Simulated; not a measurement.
# Thickness series of a TiB2/Be2C/TiB2 junction, part 3 of 6

Wanted: T(E), the conductance and its decay constant for TiB2/Be2C/TiB2. Both electrodes are TiB2 AlB2(0001); the barrier is Be2C fluorite(111) (whole trilayers). In the first transport cell, after relaxation, the nearest pair of electrode and barrier is B–C at 1.99 Å, along the normal, at the lower face and B–C at 1.99 Å, along the normal, at the upper one. All share a net of side 3.03 Å, which strains the lower electrode by +0.0 % and the barrier by -1.0 %, against typed lattice constants near PBE's. The first steps treat the bulk electrodes alone.

PBE DFT, plane waves, PAW files (the session's first sound run).

So far. Step 3 (Relaxation): The largest force component on a free atom ends at 0.013 eV/Å. At one or more of this run's solves the program warned of density in the dipole ramp over its bound, where dipole, forces and levels can be off.

### Step 4. T(E) of the junction

This step: PBE DFT, plane waves, PAW files; ballistic transmission by layer matching between semi-infinite leads.

System of this step: TiB2/Be2C/TiB2. The cell holds 55 atoms: 32 B, 14 Ti, 6 Be and 3 C. Cell: a = 3.030 Å, b = 3.030 Å, c = 68.427 Å, α = 90.0°, β = 90.0°, γ = 120.0°. Regions: left electrode, 23 atoms (16 B and 7 Ti); barrier, 9 atoms (6 Be and 3 C); right electrode, 23 atoms (16 B and 7 Ti). Vacuum lies along c.

The relaxed core is set between ideal electrode layers (this cell holds 9 atomic planes between the electrodes; where that differs from the relaxed slab, whole periods were copied in or cut out without a new relaxation), which the solver continues as semi-infinite leads. A wide energy window on a coarse mesh (12×12) shows where the Fermi level lies against the barrier's bands; the projected density of states shows how far the metals' states reach in.

Input file input.yaml:

```yaml
crystal:
  lattice:
    - [3.03, 0.0, 0.0]
    - [-1.515, 2.6240569735, 0.0]
    - [0.0, 0.0, 68.4274671844]
  atoms:
    - { symbol: B, position: [0.33333333, 0.66666667, 0.1022981017] }
    - { symbol: B, position: [0.66666667, 0.33333333, 0.1022981017] }
    - { symbol: Ti, position: [0.0, 0.0, 0.1258669881] }
    - { symbol: B, position: [0.33333333, 0.66666667, 0.1494358744] }
    - { symbol: B, position: [0.66666667, 0.33333333, 0.1494358744] }
    - { symbol: Ti, position: [0.0, 0.0, 0.1730047608] }
    - { symbol: B, position: [0.33333333, 0.66666667, 0.1965736471] }
    - { symbol: B, position: [0.66666667, 0.33333333, 0.1965736471] }
    - { symbol: Ti, position: [0.0, 0.0, 0.2201425335] }
    - { symbol: B, position: [0.33333333, 0.66666667, 0.2437114198] }
    - { symbol: B, position: [0.66666667, 0.33333333, 0.2437114198] }
    - { symbol: Ti, position: [0.0, 0.0, 0.2672803062] }
    - { symbol: B, position: [0.33333333, 0.66666667, 0.2908491925] }
    - { symbol: B, position: [0.66666667, 0.33333333, 0.2908491925] }
    - { symbol: Ti, position: [0.0, 0.0, 0.3144180789] }
    - { symbol: B, position: [0.33333333, 0.66666667, 0.3379869652] }
    - { symbol: B, position: [0.66666667, 0.33333333, 0.3379869652] }
    - { symbol: Ti, position: [0.0, 0.0, 0.3615558516] }
    - { symbol: B, position: [0.33333333, 0.66666667, 0.3851247379] }
    - { symbol: B, position: [0.66666667, 0.33333333, 0.3851247379] }
    - { symbol: Ti, position: [0.0, 0.0, 0.4086936243] }
    - { symbol: B, position: [0.33333333, 0.66666667, 0.4342763996] }
    - { symbol: B, position: [0.66666667, 0.33333333, 0.429430757] }
    - { symbol: Be, position: [0.0, 0.0, 0.4527710113] }
    - { symbol: C, position: [0.33333333, 0.66666667, 0.4633995645] }
    - { symbol: Be, position: [0.66666667, 0.33333333, 0.472201642] }
    - { symbol: Be, position: [0.33333333, 0.66666667, 0.4910684184] }
    - { symbol: C, position: [0.66666667, 0.33333333, 0.5000000009] }
    - { symbol: Be, position: [0.0, 0.0, 0.5089315826] }
    - { symbol: Be, position: [0.66666667, 0.33333333, 0.5277983588] }
    - { symbol: C, position: [0.0, 0.0, 0.5366004382] }
    - { symbol: Be, position: [0.33333333, 0.66666667, 0.5472289915] }
    - { symbol: B, position: [0.66666667, 0.33333333, 0.5705692449] }
    - { symbol: B, position: [0.0, 0.0, 0.5657236016] }
    - { symbol: Ti, position: [0.33333333, 0.66666667, 0.5913063757] }
    - { symbol: B, position: [0.66666667, 0.33333333, 0.6148752621] }
    - { symbol: B, position: [0.0, 0.0, 0.6148752621] }
    - { symbol: Ti, position: [0.33333333, 0.66666667, 0.6384441484] }
    - { symbol: B, position: [0.66666667, 0.33333333, 0.6620130348] }
    - { symbol: B, position: [0.0, 0.0, 0.6620130348] }
    - { symbol: Ti, position: [0.33333333, 0.66666667, 0.6855819211] }
    - { symbol: B, position: [0.66666667, 0.33333333, 0.7091508075] }
    - { symbol: B, position: [0.0, 0.0, 0.7091508075] }
    - { symbol: Ti, position: [0.33333333, 0.66666667, 0.7327196938] }
    - { symbol: B, position: [0.66666667, 0.33333333, 0.7562885802] }
    - { symbol: B, position: [0.0, 0.0, 0.7562885802] }
    - { symbol: Ti, position: [0.33333333, 0.66666667, 0.7798574665] }
    - { symbol: B, position: [0.66666667, 0.33333333, 0.8034263529] }
    - { symbol: B, position: [0.0, 0.0, 0.8034263529] }
    - { symbol: Ti, position: [0.33333333, 0.66666667, 0.8269952392] }
    - { symbol: B, position: [0.66666667, 0.33333333, 0.8505641256] }
    - { symbol: B, position: [0.0, 0.0, 0.8505641256] }
    - { symbol: Ti, position: [0.33333333, 0.66666667, 0.8741330119] }
    - { symbol: B, position: [0.66666667, 0.33333333, 0.8977018983] }
    - { symbol: B, position: [0.0, 0.0, 0.8977018983] }
kpoints:
  mp_grid: { grid: [12, 12, 1] }
scf:
  occupations: { method: fermi_dirac, width: 0.1 }
  max_iter: 150
hamiltonian:
  xc: pbe
output:
  transmission:
    kmesh: [12, 12]
    e_range: [-3, 3]
    de: 0.1
    leads: [[9, 12], [43, 46]]
  dos: { projected: true, e_range: [-6, 5], de: 0.05 }
  write_potential: true
  write_density: true
  volumetric_format: npy
  elf: true
```

Launch:

```sh
$ dft run input.yaml --threads 4 --pin off --max-ram 12288MiB --backend cpu --events-out ev --progress --plain --runs-dir out
```

Numbers of over 12 decimals in the logs are rounded to 6 here.

Output:

```text
[...]
Crystal: 55 atoms, lattice volume = 544.059 Å³
Basis set: ecut = 420 eV, 10525 PW (Γ)
Bands: 199, of which v1, the nominal top of the filled ones, is band 144 counted from 1 (143 counted from 0)
Symmetry: 12 space group operations
[...]
k-points: 19 of 144
[...]
SCF iter   1: F=—  HF=-41334.455583 eV  |F-HF|=—  |Δ(HF+E_count)|=         —  Δρ=4.98e-3  dr2=2.02e0  ethr=1.77e-3  ⟨swp⟩=8.8  Hψ=19308  notcnv=0  defer=90
[...]
SCF iter  10: F=-41334.349643 eV  HF=-41334.349643 eV  |F-HF|=5.07e-8  |Δ(HF+E_count)|=   5.17e-9  Δρ=1.25e-6  dr2=6.02e-8  ethr=3.47e-11  ⟨swp⟩=16.8  Hψ=16379  notcnv=0
SCF 1 converged in 10 iterations: F = -41334.349643 eV  dr2 = 6.02e-8
[...]
transmission: 92 of 874 steps passed
transmission: 178 of 874 steps passed
[...]
transmission: 874 of 874 steps passed
WARN: The output density's exchange-correlation potential varies sharply where the density is thin. Do not read a vacuum level from v_tot or v_xc, or from such a field of the output density. On a cell that repeats whose density bears no net charge and no dipole along the vacuum's axis use v_es (v_loc + v_h of the components); under efield.dipole_correction with no amplitude use v_es + v_field, which holds any externa [...]
SCF converged after 10 iterations
Free energy (F): -41334.349643 eV
[...]
Internal energy: -41333.956321 eV  (E = F + TS)
E sigma→0 (E₀):  -41334.152982 eV
Entropy (-TS):   -0.393323 eV (-7.151 meV/atom)
Fermi energy:    10.452480 eV
[...]
--- Band table (eV; the first three rows and the last of 19) ---
  k-point 0: bands = [... 140 lower, 10.5977, 10.5977, 10.6018, 10.6018, 10.6057, 10.7790, 10.8524, 10.8524, ... 51 higher]
  k-point 1: bands = [... 140 lower, 10.5804, 10.5819, 10.8985, 10.8997, 10.9294, 10.9312, 11.0946, 11.1458, ... 51 higher]
  k-point 2: bands = [... 140 lower, 9.9754, 9.9768, 10.8593, 10.8594, 10.8738, 11.1143, 11.2689, 11.2696, ... 51 higher]
  k-point 18: bands = [... 140 lower, 9.2846, 9.4483, 10.7997, 10.7997, 10.7997, 10.7997, 11.6166, 11.6166, ... 51 higher]
--- Transmission ---
  basis      : 73 plane waves across, 46 finite elements along
  points     : 19, standing for a mesh of 12 x 12
  energies   : 61 from -3.000000 to 3.000000 eV about the Fermi level, 0.100000 eV apart; the leads are filled to 0.000000 eV, and channels, transmission and decay are at 0.000000 eV
  crystal 0  : Ti1B2, at the sites [9, 12], period 3.2255 Å, over 22.58 Å; its Hamiltonian steps by up to 20.7 meV
    offset         : up to 0.0000 Å between an atom of the period and one for which it stands
    channels       : 2.708333e-1 a spin
    conductance    : none, the energies end too early or step too widely for 300 K: set another output.transmission.e_range or a lower de, or, where they end at an eighth of basis.ecutwfc, a higher one
    slowest decay  : 0.0134 /Å at (0.3333, 0.1667)
  crystal 1  : B2Ti1, at the sites [43, 46], period 3.2255 Å, over 22.58 Å; its Hamiltonian steps by up to 20.7 meV
[...]
channels       : 2.708333e-1 a spin
[...]
slowest decay  : 0.0134 /Å at (0.3333, 0.1667)
  junction   : crystal 0 to crystal 1, 20.01 to 48.42 Å
    transmission   : 4.248822e-2 a spin
[...]
```

Run time: 1.9 min. Hardware: 4 threads of Arm Neoverse V2, shared host; peak memory 4.3 GiB.

This step gave:

| Item | Value |
| --- | --- |
| free energy | -41334.3496 eV |
| Fermi energy | 10.45 eV |
| level to which the leads are filled | 0 eV from the Fermi level |
| transmission at the Fermi level (a spin, zone mean) | 0.04249 |
| channels of the lower lead | 0.2708 |
| channels of the upper lead | 0.2708 |
| potential step in the lower lead | 20.7 meV |
| potential step in the upper lead | 20.7 meV |

One spin. Transmission, zone mean against energy, zero at the Fermi level:

energy (eV), transmission, zone mean and a bar:
```
    -3.00      0.173 ##############
    -2.90      0.252 ####################
    -2.80      0.129 ##########
    -2.60      0.100 #######
    -2.40      0.109 ########
    -2.20      0.116 #########
    -2.00      0.146 ###########
    -1.80      0.208 #################
    -1.70      0.265 #####################
    -1.60      0.252 ####################
    -1.30      0.143 ###########
    -1.10      0.087 ######
    -0.90      0.077 #####
    -0.70      0.062 ####
    -0.50      0.040 ##
    -0.30      0.035 ##
    -0.10      0.039 ##
     0.00      0.042 ##
     0.10      0.026 #
     0.30      0.015 
     0.50      0.017 
     0.70      0.025 #
     0.90      0.034 ##
     1.10      0.069 #####
     1.30      0.053 ###
     1.60      0.065 ####
     1.80      0.196 ###############
     2.00      0.321 ##########################
     2.10      0.351 #############################
     2.20      0.314 ##########################
     2.30      0.366 ##############################
     2.40      0.245 ####################
     2.60      0.200 ################
     2.80      0.195 ###############
     3.00      0.264 #####################
```

One spin. Table of open channels, zone mean, lower lead = upper lead by energy, zero at the Fermi level:

| energy (eV) | open channels, zone mean, lower lead = upper lead |
| --- | --- |
| -3.00 | 0.972 |
| -2.80 | 0.681 |
| -2.70 | 0.722 |
| -2.50 | 0.694 |
| -2.40 | 0.653 |
| -2.20 | 0.667 |
| -2.00 | 0.715 |
| -1.90 | 0.757 |
| -1.70 | 0.854 |
| -1.50 | 0.896 |
| -1.40 | 0.812 |
| -1.20 | 0.854 |
| -1.10 | 0.604 |
| -0.90 | 0.646 |
| -0.70 | 0.646 |
| -0.60 | 0.646 |
| -0.40 | 0.215 |
| -0.20 | 0.215 |
| -0.10 | 0.271 |
| 0.00 | 0.271 |
| 0.10 | 0.354 |
| 0.20 | 0.312 |
| 0.40 | 0.771 |
| 0.60 | 0.701 |
| 0.70 | 0.743 |
| 0.90 | 1.08 |
| 1.10 | 1.20 |
| 1.20 | 1.24 |
| 1.40 | 1.18 |
| 1.50 | 1.42 |
| 1.70 | 1.70 |
| 1.90 | 1.95 |
| 2.00 | 1.85 |
| 2.20 | 1.95 |
| 2.40 | 1.49 |
| 2.50 | 1.45 |
| 2.70 | 1.42 |
| 2.80 | 1.77 |
| 3.00 | 2.21 |

Transmission over k1 and k2. At 0.0000 eV from the Fermi level.

Values, 12 rows by 12 columns:
```
0.000 0.000 0.000 0.000 0.000 0.000 0.000 0.000 0.057 0.000 0.000 0.057
0.000 0.000 0.000 0.000 0.021 0.000 0.000 0.000 0.000 0.000 0.000 0.000
0.000 0.000 0.000 0.000 0.000 0.000 0.000 0.000 0.000 0.000 0.000 0.000
0.000 0.000 0.021 0.000 0.000 0.168 0.000 0.000 0.021 0.000 0.000 0.057
0.000 0.000 0.000 0.000 0.168 0.667 0.667 0.168 0.000 0.000 0.000 0.000
0.000 0.000 0.000 0.000 0.000 0.667 0.641 0.667 0.000 0.000 0.000 0.000
0.000 0.000 0.000 0.000 0.000 0.168 0.667 0.667 0.168 0.000 0.000 0.000
0.000 0.057 0.000 0.000 0.021 0.000 0.000 0.168 0.000 0.000 0.021 0.000
0.000 0.000 0.000 0.000 0.000 0.000 0.000 0.000 0.000 0.000 0.000 0.000
0.000 0.000 0.000 0.000 0.000 0.000 0.000 0.000 0.021 0.000 0.000 0.000
0.000 0.057 0.000 0.000 0.057 0.000 0.000 0.000 0.000 0.000 0.000 0.000
0.000 0.000 0.000 0.000 0.000 0.000 0.000 0.000 0.000 0.000 0.000 0.000
```
Columns: k1 (b1) from -0.5 to 0.417; rows upwards: k2 (b2) from -0.5 to 0.417.

Open channels of the lower lead over k1 and k2. At 0.0000 eV from the Fermi level.

Values, 12 rows by 12 columns:
```
0.00 0.00 0.00 0.00 0.00 0.00 0.00 0.00 1.00 0.00 0.00 1.00
0.00 0.00 0.00 0.00 2.00 0.00 0.00 0.00 0.00 0.00 0.00 0.00
0.00 0.00 0.00 0.00 0.00 0.00 0.00 0.00 0.00 0.00 0.00 0.00
0.00 0.00 2.00 0.00 0.00 2.00 0.00 0.00 2.00 0.00 0.00 1.00
0.00 0.00 0.00 0.00 2.00 1.00 1.00 2.00 0.00 0.00 0.00 0.00
0.00 0.00 0.00 0.00 0.00 1.00 3.00 1.00 0.00 0.00 0.00 0.00
0.00 0.00 0.00 0.00 0.00 2.00 1.00 1.00 2.00 0.00 0.00 0.00
0.00 1.00 0.00 0.00 2.00 0.00 0.00 2.00 0.00 0.00 2.00 0.00
0.00 0.00 0.00 0.00 0.00 0.00 0.00 0.00 0.00 0.00 0.00 0.00
0.00 0.00 0.00 0.00 0.00 0.00 0.00 0.00 2.00 0.00 0.00 0.00
0.00 1.00 0.00 0.00 1.00 0.00 0.00 0.00 0.00 0.00 0.00 0.00
0.00 0.00 0.00 0.00 0.00 0.00 0.00 0.00 0.00 0.00 0.00 0.00
```
Columns: k1 (b1) from -0.5 to 0.417; rows upwards: k2 (b2) from -0.5 to 0.417.

Projected DOS an atom over height of the atomic layer and energy from the Fermi level. Layers: B2 Ti B2 Ti B2 Ti B2 Ti B2 Ti B2 Ti B2 Ti B2 Be C Be Be C Be Be C Be B2 Ti B2 Ti B2 Ti B2 Ti B2 Ti B2 Ti B2 Ti B2; projections on atoms miss part of the total, and the computed bands can run out at the top of the range; a column is the mean of 3 neighbouring layers, the last of those left over.

Ten even steps from '_' (0.01 states/eV) to '@' (1.74 states/eV), each cell a mean:
```
__......__________......__
__::::::..______..::::::__
::--::--::______::--::--::
****--**--______--**--****
++@@++@@++______++@@++@@++
--##==##**______**##==##--
::**--**--______--**--**::
..==::==::______::==::==..
..::..::..______..::..::..
....__..__________..__....
--..__....______....__..--
........__________........
::::..::..______..::..::::
..::..::..______..::..::..
::::..::....__....::..::::
::--::--::......::--::--::
::--==--::......::--==--::
::::::::::......::::::::::
..::::..::......::..::::..
....::..::......::..::....
..........................
..........................
```
Columns: height of the atomic layer (Å) from 8.61 to 59.8 (not evenly spaced); rows upwards: energy from the Fermi level (eV) from -6 to 5.

Electrostatic potential energy in the ca plane at fractional y = 0.667, with atoms of B and C and Be and Ti within 0.2 Å of it. With pseudopotentials it is smooth inside the atoms' cores, unlike the true potential.

Ten even steps from '0' (-32 eV) to '9' (11 eV), each cell a mean:
```
99889989999988899889999988999999988999999888
99889988999988898889999988999999888999999888
99999999999999999999999999987789999987789999
58985479865789999998557999863237999852247999
06850028710279999985004899731014899731015899
05850028610279999984004899731014899721015899
48984379854689999997447999852236999852137999
99999999998999999999889999987678999986679999
```
Columns run along c (16.0 Å, from fractional 0.44 to 0.67 of the cell; values clipped at the 3rd and 97th percentile), rows up along a (3.0 Å). Atoms in or near the plane, at fractional coordinates: C at (0.46, 0.33), Be at (0.49, 0.33), Be at (0.55, 0.33), Ti at (0.59, 0.33), Ti at (0.64, 0.33).

ELF in the ca plane at fractional y = 0.667, with atoms of B and C and Be and Ti within 0.2 Å of it. It is the smooth field of the valence electrons, not physical close to the nuclei.

Values, 5 rows by 16 columns, each cell a mean:
```
0.38 0.21 0.38 0.49 0.19 0.34 0.58 0.26 0.43 0.24 0.65 0.72 0.51 0.78 0.41 0.81
0.49 0.15 0.49 0.60 0.16 0.37 0.67 0.40 0.68 0.39 0.59 0.60 0.39 0.70 0.39 0.68
0.53 0.32 0.53 0.48 0.34 0.43 0.39 0.58 0.59 0.57 0.18 0.26 0.12 0.30 0.13 0.30
0.46 0.39 0.47 0.35 0.41 0.41 0.18 0.60 0.40 0.59 0.05 0.16 0.08 0.18 0.06 0.21
0.55 0.17 0.55 0.63 0.20 0.40 0.68 0.48 0.77 0.48 0.49 0.48 0.28 0.60 0.33 0.55
```
Columns run along c (16.0 Å, from fractional 0.34 to 0.57 of the cell), rows up along a (3.0 Å). Atoms in or near the plane, at fractional coordinates: B at (0.39, 0.33), B at (0.43, 0.33), C at (0.46, 0.33), Be at (0.49, 0.33), Be at (0.55, 0.33).

Valence density in the ca plane at fractional y = 0.667, with atoms of B and C and Be and Ti within 0.2 Å of it. It is the smooth field of the valence electrons, not physical close to the nuclei.

Ten even steps from '0' (0.1 e/Å³) to '9' (1.8 e/Å³), each cell a mean:
```
21123112221123212211001110001232111233211233
21123112221123212211001110001232111233211233
21111112221111112221112221001221100122111122
32100123332100113332125642111111000011100111
32100123232100013222248974100000000000000000
32100123232100013222248974100000000000000000
32100123332100013332136752111110000011100011
21111112221111112221112321001221100122111122
```
Columns run along c (16.0 Å, from fractional 0.34 to 0.57 of the cell), rows up along a (3.0 Å). Atoms in or near the plane, at fractional coordinates: B at (0.39, 0.33), B at (0.43, 0.33), C at (0.46, 0.33), Be at (0.49, 0.33), Be at (0.55, 0.33).

At the Fermi level the transmission is 0.042, as a zone mean for one spin on this coarse mesh. At the Fermi level the layers of this cell's barrier hold from 0.0010 to 0.25 states an eV and atom. In the worse lead the potential repeats within 21 meV, which the program lets pass.

(Part 3 of 6 ends here.)

[Logs are printed without paths, hosts, clocks, repeated set-up lines and the standing remarks that a program may print on its own settings, such as how far it seeks lower states.]

[Hosts, paths, dates, database ids (printed as entryN), source tags and the programs' standing remarks are cut or masked in the printed files.]
